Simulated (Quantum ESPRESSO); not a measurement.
# GaBAs2 (invented, CuAu-ordered zincblende type): band edges, effective masses and transport, part 5 of 7

Aim: where do the bands of GaBAs2 (invented, CuAu-ordered zincblende type) have their extrema, how heavy are electrons and holes, and what Seebeck coefficient follows?

Quantum ESPRESSO 7.5; DFT PBE, scalar-relativistic, plane waves, SSSP efficiency pseudopotentials.

So far, gap on the ground-state mesh (eV): step 2 (a first look on a coarse mesh) 0.857; step 3 (relaxing the structure) 0.425. The relaxed cell has a = 3.694, c = 5.416 Å (conventional setting).

## (6) Bands along a path

The levels are followed along a path through the zone.

A path through the symmetry points, for the eye.

Contents of bands.in:

```
&CONTROL
  verbosity = 'high'
  calculation = 'bands'
  prefix      = 'x'
  outdir      = './tmp'
  pseudo_dir  = './pseudo'
/
&SYSTEM
  nbnd = 23
  ibrav       = 0
  nat         = 4
  ntyp        = 3
  ecutwfc     = 60.0
  ecutrho     = 480.0
  occupations = 'fixed'
/
&ELECTRONS
  diago_full_acc = .true.
  diago_thr_init = 1.0d-9
  conv_thr         = 1.0d-12
  mixing_beta      = 0.7
  electron_maxstep = 100
/
ATOMIC_SPECIES
 B      10.8100  B.upf
 Ga     69.7230  Ga.upf
 As     74.9216  As.upf
CELL_PARAMETERS angstrom
     3.693808353    0.000000000    0.000000000
     0.000000000    3.693808353    0.000000000
     0.000000000    0.000000000    5.415677181
ATOMIC_POSITIONS crystal
 B      0.000000000   0.000000000   0.000000000
 Ga     0.500000000   0.500000000   0.500000000
 As     0.000000000   0.500000000   0.212161112
 As     0.500000000   0.000000000   0.787838888
K_POINTS crystal
 75
   0.000000000  0.000000000  0.000000000 1
   0.000000000  0.062500000  0.000000000 1
   0.000000000  0.125000000  0.000000000 1
   0.000000000  0.187500000  0.000000000 1
   0.000000000  0.250000000  0.000000000 1
   0.000000000  0.312500000  0.000000000 1
   0.000000000  0.375000000  0.000000000 1
   0.000000000  0.437500000  0.000000000 1
      [... 67 more points cut here ...]
```

Run with:

```sh
> OMP_NUM_THREADS=1 mpirun -n 4 pw.x -nk 4 -in bands.in > bands.out
```

Output:

```text
[banner, memory and clock lines left out]
Program PWSCF v.7.5

     file Ga.upf: wavefunction(s)  4S renormalized

     Atomic positions and unit cell read from directory:
     ./tmp/x.save/

     Message from routine setup:
     using ibrav=0 with symmetry is DISCOURAGED, use correct ibrav instead

     G-vector sticks info

     bravais-lattice index     =            0
     lattice parameter (alat)  =       6.9803  a.u.
     unit-cell volume          =     498.6526 (a.u.)^3
     number of atoms/cell      =            4
     number of atomic types    =            3
     number of electrons       =        26.00
     number of Kohn-Sham states=           23
     kinetic-energy cutoff     =      60.0000  Ry
     charge density cutoff     =     480.0000  Ry
     Exchange-correlation= PBE
                           (   1   4   3   4   0   0   0)

     celldm(1)=   6.980286  celldm(2)=   0.000000  celldm(3)=   0.000000
     celldm(4)=   0.000000  celldm(5)=   0.000000  celldm(6)=   0.000000

     crystal axes: (cart. coord. in units of alat)
               a(1) = (   1.000000   0.000000   0.000000 )
               a(2) = (   0.000000   1.000000   0.000000 )
               a(3) = (   0.000000   0.000000   1.466150 )

     reciprocal axes: (cart. coord. in units 2 pi/alat)
               b(1) = (  1.000000  0.000000  0.000000 )
               b(2) = (  0.000000  1.000000  0.000000 )
               b(3) = (  0.000000  0.000000  0.682058 )

     PseudoPot. # 1 for B  read from file:
     ./pseudo/B.upf
     Pseudo is Ultrasoft + core correction, Zval =  3.0
     Using radial grid of  781 points,  4 beta functions with:
                l(1) =   0
                l(2) =   0
                l(3) =   1
                l(4) =   1
     Q(r) pseudized with  8 coefficients,  rinner =    1.100   1.100   1.100

     PseudoPot. # 2 for Ga read from file:
     ./pseudo/Ga.upf
     Pseudo is Projector augmented-wave + core cor, Zval = 13.0
     Shape of augmentation charge: PSQ
     Using radial grid of 1205 points,  6 beta functions with:
                l(1) =   0
                l(2) =   0
                l(3) =   1
                l(4) =   1
                l(5) =   2
                l(6) =   2
     Q(r) pseudized with 0 coefficients

     PseudoPot. # 3 for As read from file:
     ./pseudo/As.upf
     Pseudo is Ultrasoft + core correction, Zval =  5.0
     Using radial grid of 1209 points,  4 beta functions with:
                l(1) =   0
                l(2) =   0
                l(3) =   1
                l(4) =   1
     Q(r) pseudized with 0 coefficients

     atomic species   valence    mass     pseudopotential
     B                 3.00    10.81000     B ( 1.00)
     Ga               13.00    69.72300     Ga( 1.00)
     As                5.00    74.92160     As( 1.00)

      8 Sym. Ops. (no inversion) found

   Cartesian axes

     site n.     atom                  positions (alat units)
         1        B      tau(   1) = (   0.0000000   0.0000000   0.0000000  )
         2        Ga     tau(   2) = (   0.5000000   0.5000000   0.7330750  )
         3        As     tau(   3) = (   0.0000000   0.5000000   0.3110600  )
         4        As     tau(   4) = (   0.5000000   0.0000000   1.1550900  )

   Crystallographic axes

     site n.     atom                  positions (cryst. coord.)
         1        B      tau(   1) = (  0.0000000  0.0000000  0.0000000  )
         2        Ga     tau(   2) = (  0.5000000  0.5000000  0.5000000  )
         3        As     tau(   3) = (  0.0000000  0.5000000  0.2121611  )
         4        As     tau(   4) = (  0.5000000  0.0000000  0.7878389  )

     number of k points=    75
                       cart. coord. in units 2pi/alat
        k(    1) = (   0.0000000   0.0000000   0.0000000), wk =   0.0266667
        k(    2) = (   0.0000000   0.0625000   0.0000000), wk =   0.0266667
        k(    3) = (   0.0000000   0.1250000   0.0000000), wk =   0.0266667
        k(    4) = (   0.0000000   0.1875000   0.0000000), wk =   0.0266667
        k(    5) = (   0.0000000   0.2500000   0.0000000), wk =   0.0266667
        k(    6) = (   0.0000000   0.3125000   0.0000000), wk =   0.0266667
        [...]

                       cryst. coord.
        k(    1) = (   0.0000000   0.0000000   0.0000000), wk =   0.0266667
        k(    2) = (   0.0000000   0.0625000   0.0000000), wk =   0.0266667
        k(    3) = (   0.0000000   0.1250000   0.0000000), wk =   0.0266667
        k(    4) = (   0.0000000   0.1875000   0.0000000), wk =   0.0266667
        k(    5) = (   0.0000000   0.2500000   0.0000000), wk =   0.0266667
        k(    6) = (   0.0000000   0.3125000   0.0000000), wk =   0.0266667
        [...]

     Dense  grid:    88587 G-vectors     FFT dimensions: (  50,  50,  72)

     Smooth grid:    31303 G-vectors     FFT dimensions: (  36,  36,  54)

     Dynamical RAM for                 wfc:       1.37 MB

     Dynamical RAM for     wfc (w. buffer):       1.37 MB

     Dynamical RAM for           str. fact:       4.06 MB

     Dynamical RAM for           local pot:       0.00 MB

     Dynamical RAM for          nlocal pot:       2.51 MB

     Dynamical RAM for                qrad:       5.27 MB

     Dynamical RAM for          rho,v,vnew:       8.18 MB

     Dynamical RAM for           G-vectors:       5.31 MB

     Dynamical RAM for          h,s,v(r/c):       0.10 MB

     Dynamical RAM for          <psi|beta>:       0.01 MB

     Dynamical RAM for                 psi:       2.75 MB

     Dynamical RAM for                hpsi:       2.75 MB

     Dynamical RAM for                spsi:       2.75 MB

     Dynamical RAM for      wfcinit/wfcrot:       2.76 MB

     Dynamical RAM for           addusdens:      64.54 MB

     The potential is recalculated from file :
     ./tmp/x.save/charge-density

     Starting wfcs are   21 randomized atomic wfcs +    2 random wfcs
     Checking if some PAW data can be deallocated...
       PAW data deallocated on    3 nodes for type:  2

     Band Structure Calculation
     Davidson diagonalization with overlap

     Computing kpt #:     1  of    19 on this pool

     Computing kpt #:     2  of    19 on this pool

     Computing kpt #:     3  of    19 on this pool

     Computing kpt #:     4  of    19 on this pool

     Computing kpt #:     5  of    19 on this pool

     Computing kpt #:     6  of    19 on this pool

     Computing kpt #:     7  of    19 on this pool

     Computing kpt #:     8  of    19 on this pool

     Computing kpt #:     9  of    19 on this pool

     Computing kpt #:    10  of    19 on this pool

     Computing kpt #:    11  of    19 on this pool

     Computing kpt #:    12  of    19 on this pool

     Computing kpt #:    13  of    19 on this pool

     Computing kpt #:    14  of    19 on this pool

     Computing kpt #:    15  of    19 on this pool

     Computing kpt #:    16  of    19 on this pool

     Computing kpt #:    17  of    19 on this pool

     Computing kpt #:    18  of    19 on this pool
     c_bands:  1 eigenvalues not converged

     Computing kpt #:    19  of    19 on this pool
     c_bands:  1 eigenvalues not converged

     ethr =  1.00E-09,  avg # of iterations = 86.2

     End of band structure calculation

          k = 0.0000 0.0000 0.0000 (  3921 PWs)   bands (ev):

    -7.5550  -7.4369  -7.4369  -7.4047  -7.3925  -6.4331  -3.3385  -0.3061
     3.8534   3.8534   7.0690   7.6575   7.6575   8.2965   8.3526   9.5776
    10.6724  10.6724  11.0207  15.4567  17.2186  17.2186  17.5952

          k = 0.0000 0.0625 0.0000 (  3939 PWs)   bands (ev):

    -7.5537  -7.4412  -7.4368  -7.4035  -7.3932  -6.3966  -3.3308  -0.2858
     3.6497   3.8813   6.9611   7.1728   7.6394   8.3522   8.6415   9.8607
    10.6607  10.7096  11.2760  15.6188  16.9589  17.0200  17.7247

          k = 0.0000 0.1250 0.0000 (  3923 PWs)   bands (ev):

    -7.5502  -7.4522  -7.4364  -7.4006  -7.3950  -6.2885  -3.3148  -0.2275
     3.1905   3.9636   6.1886   6.7382   7.5834   8.4146   9.3584  10.2306
    10.7879  10.8209  11.8995  16.0318  16.5633  16.6032  17.6686

          k = 0.0000 0.1875 0.0000 (  3935 PWs)   bands (ev):

    -7.5455  -7.4662  -7.4359  -7.3978  -7.3969  -6.1122  -3.3124  -0.1371
     2.7095   4.0959   5.2388   6.2239   7.4853   8.5341  10.1685  10.6083
    11.0054  11.0582  12.6225  16.0436  16.2001  16.7552  17.2379

     [... levels at further points cut ...]
          k = 0.5000 0.5000 0.3410 (  3872 PWs)   bands (ev):

    -7.5325  -7.5325  -7.4338  -7.4073  -7.3668  -3.2119  -3.2119  -0.6142
     0.9151   2.9094   3.0977   3.2682   3.2682  11.9934  11.9934  12.2109
    12.2114  12.6816  12.8624  12.8624  13.2290  17.9664  17.9664

     XML data file, pseudopotentials, collected wavefunctions
```

Run time: 75 s. Hardware: 4 MPI ranks of Arm Neoverse V1, shared host; peak memory 0.13 GiB.

The electronic bands at the labelled points (eV, zero at the Fermi or highest occupied level of the dense run; v1 is the highest filled band, c1 the lowest empty one):

| point | v4 | v3 | v2 | v1 | c1 | c2 | c3 | c4 |
| --- | --- | --- | --- | --- | --- | --- | --- | --- |
| Γ | -3.80 | -0.59 | 0.00 | 0.00 | 0.64 | 0.69 | 1.92 | 3.02 |
| halfway | -3.39 | -3.33 | -2.05 | -0.31 | 1.04 | 2.90 | 3.55 | 3.60 |
| X | -4.90 | -4.05 | -2.76 | -0.90 | 1.67 | 3.76 | 4.45 | 4.58 |
| halfway | -4.41 | -4.07 | -3.77 | -2.68 | 1.77 | 2.15 | 2.81 | 3.69 |
| M | -4.02 | -3.66 | -3.66 | -3.15 | 0.42 | 0.97 | 0.97 | 1.63 |
| halfway | -4.73 | -4.01 | -2.51 | -2.09 | 1.35 | 2.73 | 4.23 | 4.85 |
| Γ | -3.80 | -0.59 | 0.00 | 0.00 | 0.64 | 0.69 | 1.92 | 3.02 |
| halfway | -3.63 | -2.33 | -0.71 | -0.71 | 0.69 | 1.28 | 2.90 | 3.50 |
| Z | -3.40 | -3.40 | -1.31 | -1.31 | 0.80 | 1.38 | 3.45 | 4.12 |
| halfway | -3.10 | -2.80 | -2.22 | -1.03 | 1.43 | 2.92 | 3.44 | 3.57 |
| R | -2.72 | -1.88 | -1.86 | -0.75 | 0.59 | 1.11 | 3.29 | 4.24 |
| halfway | -4.65 | -3.62 | -2.73 | -2.73 | 2.51 | 2.77 | 3.69 | 3.77 |
| A | -4.75 | -4.56 | -4.39 | -4.39 | 4.34 | 4.34 | 4.55 | 4.55 |
| halfway | -4.32 | -4.27 | -2.23 | -1.50 | 2.09 | 2.52 | 4.58 | 4.62 |
| Z | -3.40 | -3.40 | -1.31 | -1.31 | 0.80 | 1.38 | 3.45 | 4.12 |
| jump to X | -4.90 | -4.05 | -2.76 | -0.90 | 1.67 | 3.76 | 4.45 | 4.58 |
| halfway | -3.33 | -3.03 | -2.74 | -0.83 | 1.35 | 2.63 | 3.62 | 4.30 |
| R | -2.72 | -1.88 | -1.86 | -0.75 | 0.59 | 1.11 | 3.29 | 4.24 |
| jump to M | -4.02 | -3.66 | -3.66 | -3.15 | 0.42 | 0.97 | 0.97 | 1.63 |
| halfway | -4.30 | -4.06 | -4.06 | -4.02 | 1.97 | 2.14 | 2.14 | 2.57 |
| A | -4.75 | -4.56 | -4.39 | -4.39 | 4.34 | 4.34 | 4.55 | 4.55 |

The path shows an indirect gap of 0.42 eV (valence top at Γ, conduction bottom at M). The least direct gap is 0.64 eV.

(Continued in part 6 of 7.)

[Launcher and loader lines and one remark on files are left out of these logs.]

[Logs are printed without paths, hosts, clocks, repeated set-up lines and the standing remarks that a program may print on its own settings, such as how far it seeks lower states.]

[Hosts, paths, dates, database ids (printed as entryN), source tags and the programs' standing remarks are cut or masked in the printed files.]
